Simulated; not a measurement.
# WO2 monolayer (1T) under uniaxial strain along a, the zigzag direction, with the width clamped

Wanted: the shifts of the zone-centre modes of WO2 monolayer (1T) with strain.

Method: DFT LDA, scalar-relativistic, plane waves, PAW; PAW set soft_1.

This is a report of a sequence of runs, with most program output left out.

## 1. The starting structure

The cell holds 3 atoms: 1 W and 2 O. Its edges and angles: a = 2.820 Å, b = 2.820 Å, c = 28.308 Å, α = 90.0°, β = 90.0°, γ = 120.0°. Vacuum lies along c. The height across the vacuum is the one that the program set for its solve, not the one typed.

## 2. A rough relaxation first

The start is far from rest, so a relaxation with loose tolerances brings it close first. The program lengthens the typed cell of 20.0 Å along the normal to 28.3 Å, as its cut-off of the electrostatics needs, and moves no atom.

File input.yaml:

```yaml
crystal:
  lattice:
    - [2.82, 0.0, 0.0]
    - [-1.41, 2.44219, 0.0]
    - [0.0, 0.0, 20.0]
  atoms:
    - { symbol: W, position: [0.0, 0.0, 0.5] }
    - { symbol: O, position: [0.333333, 0.666667, 0.55635] }
    - { symbol: O, position: [0.666667, 0.333333, 0.44365] }
  periodic: [true, true, false]
kpoints:
  mp_grid: { grid: [9, 9, 1] }
hamiltonian:
  xc: lda
  pseudopotentials: { kind: paw, paw: { folder: soft_1 }, xc_functional: pbe }
scf:
  occupations: { method: gaussian, width: 0.1 }
output:
  forces: true
  stress: true
  eigenvalues: true
relax:
  adjacent_minimum: "off"
  f_tol: 0.05
  max_steps: 80
  cell: { stress_2d_tol: 0.02 }
```

On the command line:

```bash
$ dft run input.yaml --threads 4 --pin off --max-ram 16384MiB --backend cpu --events-out ev --progress --plain --runs-dir out
```

Elapsed: 2.3 s, on 4 threads of AMD EPYC 9R45, shared host; peak memory 0.5 GiB.

Step by step:

| step | energy less that of the first step (eV) | largest force component (eV/Å) | volume (Å³) |
| --- | --- | --- | --- |
| 1 | 0.0000 | 1.8308 | 194.96 |
| 2 | -0.1460 | 0.1540 | 201.06 |
| 3 | -0.1475 | 0.0147 | 200.54 |
| 4 | -0.1475 | 0.0002 | 200.52 |
| 5* | -0.1517 | 0.0012 | 200.52 |
| 6 | -0.1515 | 0.0003 | 200.75 |
| 7* | -0.1517 | 0.0003 | 200.75 |

Relaxation steps marked * repeat the geometry before them on a plane-wave basis chosen anew for their cell, so energy and pressure can jump there.

The run keeps the 12 symmetry operations that it works with, so distortions that break them were not tested.

| cell as run | before | after | change |
| --- | --- | --- | --- |
| a (Å) | 2.820 | 2.862 | +1.5 % |
| b (Å) | 2.820 | 2.862 | +1.5 % |

The atoms that moved most (Å, along periodic axes as changes of fractional coordinates times the final cell, across vacuum about the mean position):

| atom | dx | dy | dz | length |
| --- | --- | --- | --- | --- |
| O2 | 0.000 | 0.000 | 0.049 | 0.049 |
| O3 | 0.000 | 0.000 | -0.049 | 0.049 |

The relaxed structure:

```xyz
3
Lattice="2.8616 0.0000 0.0000 -1.4308 2.4782 0.0000 0.0000 0.0000 28.3080" Properties=species:S:1:pos:R:3
W     0.0000    0.0000   10.0000
O     0.0000    1.6521   11.1763
O     1.4308    0.8261    8.8237
```

This step gave:

```
gap on the k-mesh : 0 eV
area per atom     : 2.364 Å²
```

The relaxation ends with a largest force component of 3.5e-4 eV/Å.

## 3. Relaxation

Harmonic phonons are second derivatives at a point where the forces vanish, and they are wanted at zero stress, so atoms and cell are relaxed first.

File input.yaml:

```yaml
crystal:
  lattice:
    - [2.8615977643, 0.0, 0.0]
    - [-1.4307988822, 2.4782163593, 0.0]
    - [0.0, 0.0, 28.308]
  atoms:
    - { symbol: W, position: [0.0, 0.0, 0.3532570298] }
    - { symbol: O, position: [0.3333333333, 0.6666666667, 0.3948095188] }
    - { symbol: O, position: [0.6666666667, 0.3333333333, 0.3117045408] }
  periodic: [true, true, false]
kpoints:
  mp_grid: { grid: [18, 18, 1] }
hamiltonian:
  xc: lda
  pseudopotentials: { kind: paw, paw: { folder: soft_1 }, xc_functional: pbe }
scf:
  occupations: { method: gaussian, width: 0.1 }
output:
  forces: true
  stress: true
  eigenvalues: true
  write_density: true
  write_potential: true
  elf: true
  volumetric_format: npy
relax:
  adjacent_minimum: "off"
  f_tol: 0.005
  max_steps: 80
  cell: { stress_2d_tol: 0.02 }
```

The job ended after 3.5 s (4 threads; peak memory 0.6 GiB).

Step by step:

| step | energy less that of the first step (eV) | largest force component (eV/Å) | volume (Å³) |
| --- | --- | --- | --- |
| 1 | 0.0000 | 0.0638 | 200.75 |
| 2 | -0.0013 | 0.0002 | 199.75 |
| 3 | -0.0013 | 0.0001 | 199.81 |
| 4* | -0.0007 | 0.0003 | 199.81 |

Relaxation steps marked * repeat the geometry before them on a plane-wave basis chosen anew for their cell, so energy and pressure can jump there.

Forces are held to the 12 operations that the run works with; a distortion that breaks them can't arise in this run.

| cell as run | before | after | change |
| --- | --- | --- | --- |
| a (Å) | 2.862 | 2.855 | -0.2 % |
| b (Å) | 2.862 | 2.855 | -0.2 % |

Final coordinates:

```
W O
1.0
     2.85492    0.00000    0.00000
    -1.42746    2.47243    0.00000
     0.00000    0.00000   28.30800
W O
1 2
Direct
  0.00000 0.00000 0.35326
  0.33333 0.66667 0.39504
  0.66667 0.33333 0.31147
```

This step gave:

| Property | Result |
| --- | --- |
| area per atom | 2.353 Å² |

ELF in the ac plane at fractional y = 0.000, with atoms of W within 0.2 Å of it. It is the smooth field of the valence electrons, not physical close to the nuclei.

Values, 24 rows by 15 columns, each cell a mean:
```
0.00 0.00 0.00 0.00 0.00 0.00 0.00 0.00 0.00 0.00 0.00 0.00 0.00 0.00 0.00
0.00 0.00 0.00 0.00 0.00 0.00 0.00 0.00 0.00 0.00 0.00 0.00 0.00 0.00 0.00
0.00 0.00 0.00 0.00 0.00 0.00 0.00 0.00 0.00 0.00 0.00 0.00 0.00 0.00 0.00
0.00 0.00 0.00 0.00 0.00 0.00 0.00 0.00 0.00 0.00 0.00 0.00 0.00 0.00 0.00
0.00 0.00 0.00 0.00 0.00 0.00 0.00 0.00 0.00 0.00 0.00 0.00 0.00 0.00 0.00
0.00 0.00 0.00 0.00 0.00 0.00 0.00 0.00 0.00 0.00 0.00 0.00 0.00 0.00 0.00
0.00 0.00 0.00 0.00 0.00 0.00 0.00 0.00 0.00 0.00 0.00 0.00 0.00 0.00 0.00
0.00 0.00 0.00 0.00 0.00 0.00 0.00 0.00 0.00 0.00 0.00 0.00 0.00 0.00 0.00
0.00 0.00 0.00 0.00 0.00 0.00 0.00 0.00 0.00 0.00 0.00 0.00 0.00 0.00 0.00
0.00 0.00 0.00 0.00 0.00 0.00 0.00 0.00 0.00 0.00 0.00 0.00 0.00 0.00 0.00
0.00 0.00 0.00 0.00 0.00 0.00 0.00 0.00 0.00 0.00 0.00 0.00 0.00 0.00 0.00
0.00 0.00 0.00 0.00 0.00 0.00 0.00 0.00 0.00 0.00 0.00 0.00 0.00 0.00 0.00
0.00 0.00 0.00 0.00 0.00 0.00 0.00 0.01 0.01 0.00 0.00 0.00 0.00 0.00 0.00
0.02 0.02 0.02 0.04 0.09 0.16 0.23 0.27 0.27 0.23 0.16 0.09 0.04 0.02 0.02
0.30 0.29 0.25 0.23 0.28 0.40 0.53 0.59 0.59 0.53 0.40 0.28 0.23 0.25 0.29
0.38 0.48 0.64 0.64 0.43 0.22 0.21 0.28 0.28 0.21 0.22 0.43 0.64 0.64 0.48
0.22 0.21 0.18 0.19 0.28 0.43 0.55 0.61 0.61 0.55 0.43 0.28 0.19 0.18 0.21
0.01 0.01 0.02 0.03 0.06 0.12 0.17 0.20 0.20 0.17 0.12 0.06 0.03 0.02 0.01
0.00 0.00 0.00 0.00 0.00 0.00 0.00 0.00 0.00 0.00 0.00 0.00 0.00 0.00 0.00
0.00 0.00 0.00 0.00 0.00 0.00 0.00 0.00 0.00 0.00 0.00 0.00 0.00 0.00 0.00
0.00 0.00 0.00 0.00 0.00 0.00 0.00 0.00 0.00 0.00 0.00 0.00 0.00 0.00 0.00
0.00 0.00 0.00 0.00 0.00 0.00 0.00 0.00 0.00 0.00 0.00 0.00 0.00 0.00 0.00
0.00 0.00 0.00 0.00 0.00 0.00 0.00 0.00 0.00 0.00 0.00 0.00 0.00 0.00 0.00
0.00 0.00 0.00 0.00 0.00 0.00 0.00 0.00 0.00 0.00 0.00 0.00 0.00 0.00 0.00
```
Columns run along a (2.9 Å), rows up along c (28.3 Å). Atoms in or near the plane, at fractional coordinates: W at (0.00, 0.35).

Valence density in the ac plane at fractional y = 0.000, with atoms of W within 0.2 Å of it. It is the smooth field of the valence electrons, not physical close to the nuclei.

Ten steps, logarithmic in the rise over the least value, from '_' (0.0 e/Å³) to '@' (5.2 e/Å³), each cell a mean:
```
______________________________
______________________________
______________________________
______________________________
______________________________
______________________________
______________________________
______________________________
______________________________
______________________________
______________________________
______________________________
______________________________
________................______
****++++====++++++++====++++**
@@@@@@%%##++========++##%%@@@@
++++==========++++==========++
__________............________
______________________________
______________________________
______________________________
______________________________
______________________________
______________________________
```
Columns run along a (2.9 Å), rows up along c (28.3 Å). Atoms in or near the plane, at fractional coordinates: W at (0.00, 0.35).

Electrostatic potential energy in the ac plane at fractional y = 0.000, with atoms of W within 0.2 Å of it. With pseudopotentials it is smooth inside the atoms' cores, unlike the true potential.

Values in eV, 24 rows by 15 columns, each cell a mean:
```
  0   0   0   0   0   0   0   0   0   0   0   0   0   0   0
  0   0   0   0   0   0   0   0   0   0   0   0   0   0   0
  0   0   0   0   0   0   0   0   0   0   0   0   0   0   0
  0   0   0   0   0   0   0   0   0   0   0   0   0   0   0
  0   0   0   0   0   0   0   0   0   0   0   0   0   0   0
  0   0   0   0   0   0   0   0   0   0   0   0   0   0   0
  0   0   0   0   0   0   0   0   0   0   0   0   0   0   0
  0   0   0   0   0   0   0   0   0   0   0   0   0   0   0
  0   0   0   0   0   0   0   0   0   0   0   0   0   0   0
  0   0   0   0   0   0   0   0   0   0   0   0   0   0   0
  0   0   0   0   0   0   0   0   0   0   0   0   0   0   0
  0   0   0   0   0   0   0   0   0   0   0   0   0   0   0
  0   0   0   0   0   0   0   0   0   0   0   0   0   0   0
 -1  -1  -1  -1  -1  -1  -1  -1  -1  -1  -1  -1  -1  -1  -1
-19 -18 -17 -14 -11  -8  -7  -6  -6  -7  -8 -11 -14 -17 -18
-35 -35 -35 -35 -33 -22 -14 -11 -11 -14 -22 -33 -35 -35 -35
-15 -15 -13 -10  -8  -6  -6  -6  -6  -5  -6  -8 -10 -13 -15
 -1  -1  -1   0   0   0   0   0   0   0   0   0   0  -1  -1
  0   0   0   0   0   0   0   0   0   0   0   0   0   0   0
  0   0   0   0   0   0   0   0   0   0   0   0   0   0   0
  0   0   0   0   0   0   0   0   0   0   0   0   0   0   0
  0   0   0   0   0   0   0   0   0   0   0   0   0   0   0
  0   0   0   0   0   0   0   0   0   0   0   0   0   0   0
  0   0   0   0   0   0   0   0   0   0   0   0   0   0   0
```
Columns run along a (2.9 Å; values clipped at the 3rd and 97th percentile), rows up along c (28.3 Å). Atoms in or near the plane, at fractional coordinates: W at (0.00, 0.35).

## 4. Tight relaxation

Phonons need small forces and stress, so the relaxation is finished with tight tolerances on 18×18×1 k points.

input.yaml, the sections that differ from step 3:

```yaml
crystal:
  lattice:
    - [2.8549170673, 0.0, 0.0]
    - [-1.4274585337, 2.4724307059, 0.0]
    - [0.0, 0.0, 28.308]
  atoms:
    - { symbol: W, position: [0.0, 0.0, 0.3532570298] }
    - { symbol: O, position: [0.3333333333, 0.6666666667, 0.3950417703] }
    - { symbol: O, position: [0.6666666667, 0.3333333333, 0.3114722893] }
  periodic: [true, true, false]
scf:
  occupations: { method: methfessel_paxton, width: 0.2 }
relax:
  adjacent_minimum: "off"
  f_tol: 0.001
  max_steps: 60
  cell: { stress_2d_tol: 0.002 }
# kpoints, hamiltonian, output: as in step 3
```

It took 2.7 s on 4 threads; peak memory 0.59 GiB.

Little changed from the start: no atom moved by 0.005 Å and no cell edge by 0.1 %.

This step gave:

```yaml
area_per_atom: 2.352 Å²
```

ELF in the ac plane at fractional y = 0.333, with atoms of O within 0.2 Å of it. It is the smooth field of the valence electrons, not physical close to the nuclei.

Ten even steps from '_' (0.00) to '@' (0.80), each cell a mean:
```
______________________________
______________________________
______________________________
______________________________
______________________________
______________________________
______________________________
______________________________
______________________________
______________________________
______________________________
______________________________
______________________________
::::----::::..______________..
++********++--....______....--
::--====--::::--====++====--::
++::....::++%%@@@@%%##%%@@@@%%
..________..--==++******++==--
______________________________
______________________________
______________________________
______________________________
______________________________
______________________________
```
Columns run along a (2.9 Å), rows up along c (28.3 Å). Atoms in or near the plane, at fractional coordinates: O at (0.67, 0.31).

Electrostatic potential energy in the ac plane at fractional y = 0.333, with atoms of O within 0.2 Å of it. With pseudopotentials it is smooth inside the atoms' cores, unlike the true potential.

Ten even steps from '_' (-23 eV) to '@' (0 eV), each cell a mean:
```
@@@@@@@@@@@@@@@@@@@@@@@@@@@@@@
@@@@@@@@@@@@@@@@@@@@@@@@@@@@@@
@@@@@@@@@@@@@@@@@@@@@@@@@@@@@@
@@@@@@@@@@@@@@@@@@@@@@@@@@@@@@
@@@@@@@@@@@@@@@@@@@@@@@@@@@@@@
@@@@@@@@@@@@@@@@@@@@@@@@@@@@@@
@@@@@@@@@@@@@@@@@@@@@@@@@@@@@@
@@@@@@@@@@@@@@@@@@@@@@@@@@@@@@
@@@@@@@@@@@@@@@@@@@@@@@@@@@@@@
@@@@@@@@@@@@@@@@@@@@@@@@@@@@@@
@@@@@@@@@@@@@@@@@@@@@@@@@@@@@@
@@@@@@@@@@@@@@@@@@@@@@@@@@@@@@
@@@@@@@@@@@@@@@@@@@@@@@@@@@@@@
@@@@@@@@@@@@@@@@@@@@@@@@@@@@@@
**++++++++**####%%%%%%%%%%####
____________::====++++++====::
############**..__________..**
@@@@@@@@@@@@@@@@@@@@%%@@@@@@@@
@@@@@@@@@@@@@@@@@@@@@@@@@@@@@@
@@@@@@@@@@@@@@@@@@@@@@@@@@@@@@
@@@@@@@@@@@@@@@@@@@@@@@@@@@@@@
@@@@@@@@@@@@@@@@@@@@@@@@@@@@@@
@@@@@@@@@@@@@@@@@@@@@@@@@@@@@@
@@@@@@@@@@@@@@@@@@@@@@@@@@@@@@
```
Columns run along a (2.9 Å; values clipped at the 3rd and 97th percentile), rows up along c (28.3 Å). Atoms in or near the plane, at fractional coordinates: O at (0.67, 0.31).

Valence density in the ac plane at fractional y = 0.333, with atoms of O within 0.2 Å of it. It is the smooth field of the valence electrons, not physical close to the nuclei.

Values in e/Å³, 24 rows by 15 columns, each cell a mean:
```
0.0 0.0 0.0 0.0 0.0 0.0 0.0 0.0 0.0 0.0 0.0 0.0 0.0 0.0 0.0
0.0 0.0 0.0 0.0 0.0 0.0 0.0 0.0 0.0 0.0 0.0 0.0 0.0 0.0 0.0
0.0 0.0 0.0 0.0 0.0 0.0 0.0 0.0 0.0 0.0 0.0 0.0 0.0 0.0 0.0
0.0 0.0 0.0 0.0 0.0 0.0 0.0 0.0 0.0 0.0 0.0 0.0 0.0 0.0 0.0
0.0 0.0 0.0 0.0 0.0 0.0 0.0 0.0 0.0 0.0 0.0 0.0 0.0 0.0 0.0
0.0 0.0 0.0 0.0 0.0 0.0 0.0 0.0 0.0 0.0 0.0 0.0 0.0 0.0 0.0
0.0 0.0 0.0 0.0 0.0 0.0 0.0 0.0 0.0 0.0 0.0 0.0 0.0 0.0 0.0
0.0 0.0 0.0 0.0 0.0 0.0 0.0 0.0 0.0 0.0 0.0 0.0 0.0 0.0 0.0
0.0 0.0 0.0 0.0 0.0 0.0 0.0 0.0 0.0 0.0 0.0 0.0 0.0 0.0 0.0
0.0 0.0 0.0 0.0 0.0 0.0 0.0 0.0 0.0 0.0 0.0 0.0 0.0 0.0 0.0
0.0 0.0 0.0 0.0 0.0 0.0 0.0 0.0 0.0 0.0 0.0 0.0 0.0 0.0 0.0
0.0 0.0 0.0 0.0 0.0 0.0 0.0 0.0 0.0 0.0 0.0 0.0 0.0 0.0 0.0
0.0 0.0 0.0 0.0 0.0 0.0 0.0 0.0 0.0 0.0 0.0 0.0 0.0 0.0 0.0
0.1 0.1 0.1 0.1 0.1 0.1 0.0 0.0 0.0 0.0 0.0 0.0 0.0 0.0 0.0
0.4 0.6 0.7 0.7 0.6 0.4 0.3 0.2 0.1 0.1 0.1 0.1 0.1 0.2 0.3
0.7 0.9 1.1 1.1 0.9 0.7 0.5 0.5 0.6 0.6 0.7 0.6 0.6 0.5 0.5
0.4 0.2 0.2 0.2 0.2 0.4 0.7 1.5 3.1 4.9 5.7 4.9 3.1 1.5 0.7
0.0 0.0 0.0 0.0 0.0 0.0 0.1 0.1 0.2 0.2 0.2 0.2 0.2 0.1 0.1
0.0 0.0 0.0 0.0 0.0 0.0 0.0 0.0 0.0 0.0 0.0 0.0 0.0 0.0 0.0
0.0 0.0 0.0 0.0 0.0 0.0 0.0 0.0 0.0 0.0 0.0 0.0 0.0 0.0 0.0
0.0 0.0 0.0 0.0 0.0 0.0 0.0 0.0 0.0 0.0 0.0 0.0 0.0 0.0 0.0
0.0 0.0 0.0 0.0 0.0 0.0 0.0 0.0 0.0 0.0 0.0 0.0 0.0 0.0 0.0
0.0 0.0 0.0 0.0 0.0 0.0 0.0 0.0 0.0 0.0 0.0 0.0 0.0 0.0 0.0
0.0 0.0 0.0 0.0 0.0 0.0 0.0 0.0 0.0 0.0 0.0 0.0 0.0 0.0 0.0
```
Columns run along a (2.9 Å), rows up along c (28.3 Å). Atoms in or near the plane, at fractional coordinates: O at (0.67, 0.31).

The largest force component left is 0.059 meV/Å, within the tolerances set.

## 5. Zone-centre response at rest

Phonons follow from the second derivative of the energy, found here by linear response.

The modes at rest are the reference of the series.

input.yaml, the sections that differ from step 4:

```yaml
crystal:
  lattice:
    - [2.8545574223, 0.0, 0.0]
    - [-1.4272787112, 2.4721192442, 0.0]
    - [0.0, 0.0, 28.308]
  atoms:
    - { symbol: W, position: [0.0, 0.0, 0.3532570298] }
    - { symbol: O, position: [0.3333333333, 0.6666666667, 0.3950480672] }
    - { symbol: O, position: [0.6666666667, 0.3333333333, 0.3114659924] }
  periodic: [true, true, false]
output:
  eigenvalues: true
phonons:
  method: dfpt
# kpoints, hamiltonian, scf: as in step 4
# relax: removed
```

Elapsed: 20 s, on 4 threads; peak memory 1.2 GiB; 75 s of CPU time.

This step gave:

| Quantity | Value |
| --- | --- |
| sum-rule residual before enforcement | 3.55e-5 eV/Å² |
| point group | -3m |
| highest optical mode at the zone centre (no LO-TO term) | 627.1 cm⁻¹ |
| lowest optical zone-centre mode | 354.9 cm⁻¹ |

Patterns of degenerate modes are one choice out of their space. Modes at Γ, with each element's share of the kinetic energy:

| mode | frequency (cm⁻¹) | symmetry | W % | O % |
| --- | --- | --- | --- | --- |
| 1 | 0.0 | acoustic | 85 | 15 |
| 2 | 0.0 | acoustic | 85 | 15 |
| 3 | 0.0 | acoustic | 85 | 15 |
| 4 | 354.9 | Eu | 15 | 85 |
| 5 | 354.9 | Eu | 15 | 85 |
| 6 | 411.7 | Eg | 0 | 100 |
| 7 | 411.7 | Eg | 0 | 100 |
| 8 | 586.4 | A2u | 15 | 85 |
| 9 | 627.1 | A1g | 0 | 100 |

Displacements in mode 5 (354.9 cm⁻¹), the largest set to 1:
```
W1  -0.17  0.00  0.00
O2   1.00  0.00  0.00
O3   1.00  0.00  0.00
```

Displacements in mode 6 (411.7 cm⁻¹), the largest set to 1:
```
W1   0.00  0.00  0.00
O2   1.00  0.21  0.00
O3  -1.00 -0.21  0.00
```

Before it was imposed, the acoustic sum rule was missed by 3.5e-5 eV/Å². Small misses are needed for a sound result but don't prove that mesh and cutoff are converged. The lowest optical mode is real, 355 cm⁻¹.

## 6. A member of the series: uniaxial strain of +5 % along a, the zigzag direction, with the width clamped

The cell takes a uniaxial strain of +5 % along a, the zigzag direction, with the width clamped. The cell is held, and the atoms relax in it.

input.yaml, the sections that differ from step 5:

```yaml
crystal:
  lattice:
    - [2.9972852933, 0.0, 0.0]
    - [-1.4986426467, 2.4721192442, 0.0]
    - [0.0, 0.0, 28.308]
  atoms:
    - { symbol: W, position: [0.0, 0.0, 0.3532570298] }
    - { symbol: O, position: [0.3420967173, 0.6841934346, 0.3939138789] }
    - { symbol: O, position: [0.6579032827, 0.3158065654, 0.3126001807] }
  periodic: [true, true, false]
output:
  forces: true
  stress: true
  eigenvalues: true
relax:
  adjacent_minimum: "off"
  f_tol: 0.001
  max_steps: 60
# kpoints, hamiltonian, scf: as in step 5
# phonons: removed
```

Run time: 7.3 s. Hardware: 4 threads; peak memory 0.71 GiB; 28 s of CPU time.

The steps of the relaxation:

| step | energy less that of the first step (eV) | largest force component (eV/Å) |
| --- | --- | --- |
| 1 | 0.0000 | 0.1747 |
| 2 | -0.0020 | 0.0435 |
| 3 | -0.0022 | 0.0185 |
| 4 | -0.0022 | 0.0003 |
| 5 | -0.0022 | 0.0004 |

Forces are held to the 4 operations that the run works with; a distortion that breaks them can't arise in this run.

The atoms that moved most (Å):

| atom | dx | dy | dz | length |
| --- | --- | --- | --- | --- |
| O3 | 0.000 | -0.009 | 0.008 | 0.012 |
| O2 | 0.000 | 0.009 | -0.008 | 0.012 |

Final coordinates:

```xyz
3
Lattice="2.9973 0.0000 0.0000 -1.4986 2.4721 0.0000 0.0000 0.0000 28.3080" Properties=species:S:1:pos:R:3
W     0.0000    0.0000   10.0000
O     0.0000    1.7006   11.1427
O     1.4986    0.7715    8.8573
```

Numbers from this step:

```yaml
area_per_atom: 2.47 Å²
```

The largest force component left is 0.36 meV/Å.

[end of part 1 of 2]

[Logs are printed without paths, hosts, clocks, repeated set-up lines and the standing remarks that a program may print on its own settings, such as how far it seeks lower states.]

[Hosts, paths, dates, database ids (printed as entryN), source tags and the programs' standing remarks are cut or masked in the printed files.]
